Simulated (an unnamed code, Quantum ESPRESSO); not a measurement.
# Mo(110) under a row of overlayers, part 5 of 7

Which overlayers raise and which lower the work function of Mo(110), and does electronegativity predict it?

Quantum ESPRESSO 7.5; plane-wave DFT, PBE, GBRV ultrasoft pseudopotentials; geometry by the unnamed code with PAW datasets.

So far. Step 8 (Self-consistent run, Au overlayer): The covered face stands at 4.93 eV against 4.57 eV when clean. Step 8 (Self-consistent run, Au overlayer): Inside the slab this potential holds the local part of the pseudopotentials, which can be repulsive at the nuclei; only its value in the vacuum has a meaning of its own.

## Step 9: Projections on atomic orbitals, Au overlayer

File Au.pdos.in:

```
&projwfc
  prefix = 'Au.esm'
  outdir = './out'
  filpdos = 'Au.pdos'
  Emin = -12.812
  Emax = -0.812
  DeltaE = 0.1
  ngauss = 0
  degauss = 0.01
/
```

The run is started by

```
$ OMP_NUM_THREADS=1 mpirun -n 4 projwfc.x -in Au.pdos.in > Au.pdos.out
```

Numbers of over 12 decimals in the logs are rounded to 6 here.

Log:

```text
[banner, memory and clock lines left out]
Program PROJWFC v.7.5 starts

          URL

     ./out/Au.esm.save/

     IMPORTANT: XC functional enforced from input :
     Exchange-correlation= PBE
                           (   1   4   3   4   0   0   0)
     Any further DFT definition will be discarded
     Please, verify this is what you really want

     Check: negative core charge=   -0.000005

     negative rho (up, down):  3.691E-03 0.000E+00

     Gaussian broadening (read from input): ngauss,degauss=   0    0.010000

     Calling projwave ....
     one sub-group per band group will be used

     linear algebra parallelized on   4 procs

  Problem Sizes
  natomwfc =           74
  nx       =           37
  nbnd     =           49
  nkstot   =           31
  npwx     =         1478
  nkb      =          115

     Atomic states used for projection
     (read from pseudopotential files):

     state #   1: atom   1 (Mo ), wfc  1 (l=0 m= 1)
     state #   2: atom   1 (Mo ), wfc  2 (l=1 m= 1)
     state #   3: atom   1 (Mo ), wfc  2 (l=1 m= 2)
     state #   4: atom   1 (Mo ), wfc  2 (l=1 m= 3)
     state #   5: atom   1 (Mo ), wfc  3 (l=2 m= 1)
     state #   6: atom   1 (Mo ), wfc  3 (l=2 m= 2)
     state #   7: atom   1 (Mo ), wfc  3 (l=2 m= 3)
     state #   8: atom   1 (Mo ), wfc  3 (l=2 m= 4)
     state #   9: atom   1 (Mo ), wfc  3 (l=2 m= 5)
     state #  10: atom   1 (Mo ), wfc  4 (l=0 m= 1)
     state #  11: atom   1 (Mo ), wfc  5 (l=1 m= 1)
     state #  12: atom   1 (Mo ), wfc  5 (l=1 m= 2)
     state #  13: atom   1 (Mo ), wfc  5 (l=1 m= 3)
     state #  14: atom   2 (Mo ), wfc  1 (l=0 m= 1)
     state #  15: atom   2 (Mo ), wfc  2 (l=1 m= 1)
     state #  16: atom   2 (Mo ), wfc  2 (l=1 m= 2)
     state #  17: atom   2 (Mo ), wfc  2 (l=1 m= 3)
     state #  18: atom   2 (Mo ), wfc  3 (l=2 m= 1)
     state #  19: atom   2 (Mo ), wfc  3 (l=2 m= 2)
     state #  20: atom   2 (Mo ), wfc  3 (l=2 m= 3)
     state #  21: atom   2 (Mo ), wfc  3 (l=2 m= 4)
     state #  22: atom   2 (Mo ), wfc  3 (l=2 m= 5)
     state #  23: atom   2 (Mo ), wfc  4 (l=0 m= 1)
     state #  24: atom   2 (Mo ), wfc  5 (l=1 m= 1)
     state #  25: atom   2 (Mo ), wfc  5 (l=1 m= 2)
     state #  26: atom   2 (Mo ), wfc  5 (l=1 m= 3)
     state #  27: atom   3 (Mo ), wfc  1 (l=0 m= 1)
     state #  28: atom   3 (Mo ), wfc  2 (l=1 m= 1)
     state #  29: atom   3 (Mo ), wfc  2 (l=1 m= 2)
     state #  30: atom   3 (Mo ), wfc  2 (l=1 m= 3)
     state #  31: atom   3 (Mo ), wfc  3 (l=2 m= 1)
     state #  32: atom   3 (Mo ), wfc  3 (l=2 m= 2)
     state #  33: atom   3 (Mo ), wfc  3 (l=2 m= 3)
     state #  34: atom   3 (Mo ), wfc  3 (l=2 m= 4)
     state #  35: atom   3 (Mo ), wfc  3 (l=2 m= 5)
     state #  36: atom   3 (Mo ), wfc  4 (l=0 m= 1)
     state #  37: atom   3 (Mo ), wfc  5 (l=1 m= 1)
     state #  38: atom   3 (Mo ), wfc  5 (l=1 m= 2)
     state #  39: atom   3 (Mo ), wfc  5 (l=1 m= 3)
     state #  40: atom   4 (Mo ), wfc  1 (l=0 m= 1)
     state #  41: atom   4 (Mo ), wfc  2 (l=1 m= 1)
     state #  42: atom   4 (Mo ), wfc  2 (l=1 m= 2)
     state #  43: atom   4 (Mo ), wfc  2 (l=1 m= 3)
     state #  44: atom   4 (Mo ), wfc  3 (l=2 m= 1)
     state #  45: atom   4 (Mo ), wfc  3 (l=2 m= 2)
     state #  46: atom   4 (Mo ), wfc  3 (l=2 m= 3)
     state #  47: atom   4 (Mo ), wfc  3 (l=2 m= 4)
     state #  48: atom   4 (Mo ), wfc  3 (l=2 m= 5)
     state #  49: atom   4 (Mo ), wfc  4 (l=0 m= 1)
     state #  50: atom   4 (Mo ), wfc  5 (l=1 m= 1)
     state #  51: atom   4 (Mo ), wfc  5 (l=1 m= 2)
     state #  52: atom   4 (Mo ), wfc  5 (l=1 m= 3)
     state #  53: atom   5 (Mo ), wfc  1 (l=0 m= 1)
     state #  54: atom   5 (Mo ), wfc  2 (l=1 m= 1)
     state #  55: atom   5 (Mo ), wfc  2 (l=1 m= 2)
     state #  56: atom   5 (Mo ), wfc  2 (l=1 m= 3)
     state #  57: atom   5 (Mo ), wfc  3 (l=2 m= 1)
     state #  58: atom   5 (Mo ), wfc  3 (l=2 m= 2)
     state #  59: atom   5 (Mo ), wfc  3 (l=2 m= 3)
     state #  60: atom   5 (Mo ), wfc  3 (l=2 m= 4)
     state #  61: atom   5 (Mo ), wfc  3 (l=2 m= 5)
     state #  62: atom   5 (Mo ), wfc  4 (l=0 m= 1)
     state #  63: atom   5 (Mo ), wfc  5 (l=1 m= 1)
     state #  64: atom   5 (Mo ), wfc  5 (l=1 m= 2)
     state #  65: atom   5 (Mo ), wfc  5 (l=1 m= 3)
     state #  66: atom   6 (Au ), wfc  1 (l=2 m= 1)
     state #  67: atom   6 (Au ), wfc  1 (l=2 m= 2)
     state #  68: atom   6 (Au ), wfc  1 (l=2 m= 3)
     state #  69: atom   6 (Au ), wfc  1 (l=2 m= 4)
     state #  70: atom   6 (Au ), wfc  1 (l=2 m= 5)
     state #  71: atom   6 (Au ), wfc  2 (l=0 m= 1)
     state #  72: atom   6 (Au ), wfc  3 (l=1 m= 1)
     state #  73: atom   6 (Au ), wfc  3 (l=1 m= 2)
     state #  74: atom   6 (Au ), wfc  3 (l=1 m= 3)

[... projections of each state ...]
Lowdin Charges:

     Atom #   1: total charge =  13.9738, s =  2.3053,
     Atom #   1: total charge =  13.9738, p =  6.7966, pz=  2.2093, px=  2.2862, py=  2.3010,
     Atom #   1: total charge =  13.9738, d =  4.8719, dz2=  0.9213, dxz=  0.8566, dyz=  1.0623, dx2-y2=  0.8906, dxy=  1.1411,
     Atom #   2: total charge =  13.9919, s =  2.2327,
     Atom #   2: total charge =  13.9919, p =  6.9354, pz=  2.3174, px=  2.3011, py=  2.3169,
     Atom #   2: total charge =  13.9919, d =  4.8239, dz2=  1.0212, dxz=  0.7990, dyz=  1.0777, dx2-y2=  0.8532, dxy=  1.0728,
     Atom #   3: total charge =  13.9905, s =  2.2295,
     Atom #   3: total charge =  13.9905, p =  6.9211, pz=  2.3071, px=  2.3061, py=  2.3080,
     Atom #   3: total charge =  13.9905, d =  4.8398, dz2=  1.0145, dxz=  0.7944, dyz=  1.1009, dx2-y2=  0.8692, dxy=  1.0609,
     Atom #   4: total charge =  13.9766, s =  2.2267,
     Atom #   4: total charge =  13.9766, p =  6.9207, pz=  2.3086, px=  2.3009, py=  2.3111,
     Atom #   4: total charge =  13.9766, d =  4.8293, dz2=  1.0105, dxz=  0.7910, dyz=  1.0990, dx2-y2=  0.8731, dxy=  1.0556,
     Atom #   5: total charge =  13.9981, s =  2.2283,
     Atom #   5: total charge =  13.9981, p =  6.8805, pz=  2.3064, px=  2.2797, py=  2.2944,
     Atom #   5: total charge =  13.9981, d =  4.8893, dz2=  1.0087, dxz=  0.7917, dyz=  1.0530, dx2-y2=  0.8878, dxy=  1.1481,
     Atom #   6: total charge =  10.9845, s =  0.5440,
     Atom #   6: total charge =  10.9845, p =  0.8499, pz=  0.1746, px=  0.3474, py=  0.3278,
     Atom #   6: total charge =  10.9845, d =  9.5906, dz2=  1.9275, dxz=  1.9345, dyz=  1.9146, dx2-y2=  1.9322, dxy=  1.8817,
     Spilling Parameter:   0.0010

Note: The following floating-point exceptions are signalling: IEEE_DIVIDE_BY_ZERO IEEE_UNDERFLOW_FLAG
Note: The following floating-point exceptions are signalling: IEEE_DIVIDE_BY_ZERO IEEE_UNDERFLOW_FLAG
Note: The following floating-point exceptions are signalling: IEEE_DIVIDE_BY_ZERO IEEE_UNDERFLOW_FLAG
Note: The following floating-point exceptions are signalling: IEEE_DIVIDE_BY_ZERO IEEE_UNDERFLOW_FLAG
```

Numbers from this step:

| Quantity | Value |
| --- | --- |
| spilling of the projection | 0.001 |

Projected DOS an atom over height of the atomic layer and energy from the Fermi level. Columns are the atomic layers from the bottom up.

Ten even steps from '0' (0.00 states/eV) to '9' (2.87 states/eV), each cell a mean:
```
544441
433331
423231
411141
411131
422221
645442
434432
544443
554537
355538
343448
454539
144338
134326
001129
000017
000003
000003
000000
000000
000000
```
Columns: height of the atomic layer (Å) from -5.64 to 5.64 (not evenly spaced); rows upwards: energy from the Fermi level (eV) from -8.00 to 1.20.

The atomic orbitals miss 0.1 % of the occupied states; for empty states the projections can miss much more.

## Step 10: Relaxation with the unnamed code, Pd overlayer

Level of this step: plane-wave DFT, PBE, unnamed-code PAW (unnamed code).

System of this step: Mo(110), 5 layers, one monolayer of Pd on longbridge sites. The cell holds 6 atoms: 5 Mo and 1 Pd. Cell: a = 2.728 Å, b = 2.728 Å, c = 27.910 Å, α = 90.0°, β = 90.0°, γ = 70.5°. It derives from Mo. Vacuum lies along c.

File input.yaml:

```yaml
crystal:
  lattice:
    - [2.2273863607, -1.575, 0.0]
    - [2.2273863607, 1.575, 0.0]
    - [0.0, 0.0, 27.909545443]
  atoms:
    - { symbol: Mo, position: [0.0, 0.0, 0.2973892935] }
    - { symbol: Mo, position: [0.5, 0.5, 0.3771966255] }
    - { symbol: Mo, position: [0.0, 0.0, 0.4570039576] }
    - { symbol: Mo, position: [0.5, 0.5, 0.5368112896] }
    - { symbol: Mo, position: [0.0, 0.0, 0.6166186217] }
    - { symbol: Pd, position: [0.5, 0.5, 0.7051432847] }
kpoints:
  mp_grid: { grid: [10, 10, 1] }
hamiltonian:
  xc: pbe
scf:
  occupations: { method: fermi_dirac, width: 0.1 }
  convergence: { dr2_threshold: 1.0e-08 }
efield:
  axis: 3
  dipole_correction: true
  ramp_position: 0.97
  ramp_width: 0.04
relax:
  f_tol: 0.01
  constraints: [{ sites: [0, 1, 2] }]
output:
  write_potential: true
  write_density: true
  volumetric_format: npy
```

The run is started by

```
$ dft run input.yaml --threads 4 --pin off --max-ram 8192MiB --backend cpu --events-out ev --progress --plain --runs-dir out
```

Log:

```text
[...]
Crystal: 6 atoms, lattice volume = 195.821 Å³
Basis set: ecut = 420 eV, 3911 PW (Γ), exchange–correlation on 40×40×384 points (8 copies of the dense FFT grid, shifted against one another)
Bands: 53, of which v1, the nominal top of the filled ones, is band 44 counted from 1 (43 counted from 0)
Symmetry: 4 space group operations
[...]
F+E_penalty+E_count = -31751.23422585 eV   max|allowed force component| = 7.107e-3 eV/Å
  atoms:
    - { symbol: Mo, position: [0.0, 0.0, 0.297389] }
    - { symbol: Mo, position: [0.5, 0.5, 0.377197] }
    - { symbol: Mo, position: [0.0, 0.0, 0.457004] }
    - { symbol: Mo, position: [0.5, 0.5, 0.537376] }
    - { symbol: Mo, position: [2.9477451085078564e-19, 2.9477451085078564e-19, 0.616901] }
    - { symbol: Pd, position: [0.5, 0.5, 0.694079] }
[key lines of the parts left out:]
SCF converged after 9 iterations
Free energy (F): -31751.234226 eV
Fermi energy:    7.582325 eV
Dipole field:    D = 0.003962 V/Å  (p = 0.004287 e·Å, saw-weighted, corrected)
Work function:   Φ+ = 4.5778 eV   Φ− = 4.6884 eV
```

Wall time 29 s (4 threads); peak memory 0.66 GiB; 1.9 min of CPU time.

The steps of the relaxation:

```
step  energy less that of the first step (eV)  largest force component (eV/Å)
   1                                   0.0000                          1.1642
   2                                  -0.2028                          0.3079
   3                                  -0.2157                          0.1363
   4                                  -0.2222                          0.0071
```

Forces are held to the 4 operations that the run works with; a distortion that breaks them can't arise in this run.

The atoms that moved most (Å):

```
atom     dx     dy      dz  length
 Pd6  0.000  0.000  -0.309   0.309
 Mo4  0.000  0.000   0.016   0.016
 Mo5  0.000  0.000   0.008   0.008
```

The relaxed structure:

```xyz
6
Lattice="2.2274 -1.5750 0.0000 2.2274 1.5750 0.0000 0.0000 0.0000 27.9095" Properties=species:S:1:pos:R:3
Mo    0.0000    0.0000    8.3000
Mo    2.2274    0.0000   10.5274
Mo    0.0000    0.0000   12.7548
Mo    2.2274    0.0000   14.9979
Mo    0.0000    0.0000   17.2174
Pd    2.2274    0.0000   19.3714
```

The relaxation lowers the energy by 37 meV an atom. Held were the atoms numbered 1, 2 and 3; the forces quoted are those on the free ones.

This step gave:

* free energy: -31751.2342 eV
* energy at zero smearing: -31751.1446 eV
* smearing term TS: 0.1792 eV
* Fermi energy: 7.582 eV
* work function of the upper face: 4.578 eV
* work function of the lower face: 4.688 eV
* dipole along the normal: 0.004287 e·Å

(Continued in part 6 of 7.)

[Logs are printed without paths, hosts, clocks, repeated set-up lines and the standing remarks that a program may print on its own settings, such as how far it seeks lower states.]

[Hosts, paths, dates, database ids (printed as entryN), source tags and the programs' standing remarks are cut or masked in the printed files.]

[Maps of the electrostatic potential energy from the unnamed code leave out the sawtooth potential of an applied field or a dipole correction, so their vacuum need not be flat; planar profiles and work functions include it.]
